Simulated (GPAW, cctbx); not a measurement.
## HfN under hydrostatic strain (PBE): the mean inner potential

Strain changes the phase that electron holography measures. Question: does V₀ of HfN scale with the atom density n, as it must for free atoms?

HfN (Fm-3m, 8 atoms in the cube) is run at 7 fixed lattice constants; settings at the smallest: PBE, 600 eV, 12×12×12 k-points, Fermi–Dirac width 0.1 eV. All densities: GPAW, PBE, all-electron density rebuilt from PAW, static atoms, no spin–orbit coupling; “free” means superposed spherical PBE atoms. V₀ of the crystal comes from an unrelaxed slab of 16 atoms, normal [001] (PBE, 500 eV, 4×4×1 k-points, Fermi–Dirac width 0.1 eV).

```
 a (Å)  n (atoms per 100 Å³)  V₀ free (V)  V₀ crystal (V)
4.3584                 9.663        35.16           30.01
4.4265                 9.224        33.57           28.75
4.4855                 8.865        32.26           27.74
4.5400                 8.549        31.11           26.87
4.5990                 8.224        29.93           25.94
4.7216                 7.600        27.66           24.12
```

**Problem.** Fit V₀ of the crystal against n and predict it at a = 4.6580 Å.

Take x = n − 8.6. Least squares by hand for V₀ = A + B·x, n = 6: Σx = 0.5250, Σy = 163.430, Σx² = 2.73355, Σxy = 21.948. B = (nΣxy − ΣxΣy)/(nΣx² − (Σx)²) = 2.846, A = (Σy − BΣx)/n = 26.989. Residuals: 0.00, -0.01, 0.00, +0.03, +0.02, -0.02 V.

At x = -0.684 the line gives 25.04 V.

The withheld run gives 25.03 V: the line misses by +0.01 V, on a range of 5.89 V across the series. Its full row: a (Å) 4.6580, n (atoms per 100 Å³) 7.916, V₀ free (V) 28.81, V₀ crystal (V) 25.03.

Free atoms give V₀ ∝ n exactly (3.639 V per unit of n). The crystal follows n^0.91, more slowly: compression draws the valence density in, which takes back part of the gain. Bonding and surfaces lower V₀ by 13 % at the largest cell and 15 % at the smallest. The slab's surface dipoles are part of these values.

Measured cost of this study's runs, whether or not they are used above (HfN), on shared hosts:

| program | run | level | atoms | k-mesh | cutoff | hardware | runs | wall time |
| --- | --- | --- | --- | --- | --- | --- | --- | --- |
| GPAW | SCF and density | PBE | 2 | 12×12×12 | 600 eV | 4 MPI ranks of Arm Neoverse N1 | 1 | 17 s |
| cctbx | structure factors | – | – | – | – | 1 thread of Arm Neoverse N1 | 6 | 0.39 to 0.99 s each |
| GPAW | slab of the crystal | PBE | – | 4×4×1 | 500 eV | 4 MPI ranks of Arm Neoverse N1 | 6 | 1.9 to 2.8 min each |
| GPAW | SCF and density | PBE | 2 | 12×12×12 | 600 eV | 4 MPI ranks of AMD EPYC 7B13 (Zen 3) | 1 | 9.7 s |
| cctbx | structure factors | – | – | – | – | 1 thread of AMD EPYC 7B13 (Zen 3) | 1 | 0.27 s |
| GPAW | slab of the crystal | PBE | – | 4×4×1 | 500 eV | 4 MPI ranks of AMD EPYC 7B13 (Zen 3) | 1 | 51 s |
| GPAW | SCF and density | PBE | 2 | 11×11×11 | 600 eV | 4 MPI ranks of Arm Neoverse N1 | 5 | 12 to 26 s each |

Each time is that of one step. Some steps read the files of earlier runs, which need not all be listed here.

[Logs are printed without paths, hosts, clocks, repeated set-up lines and the standing remarks that a program may print on its own settings, such as how far it seeks lower states.]
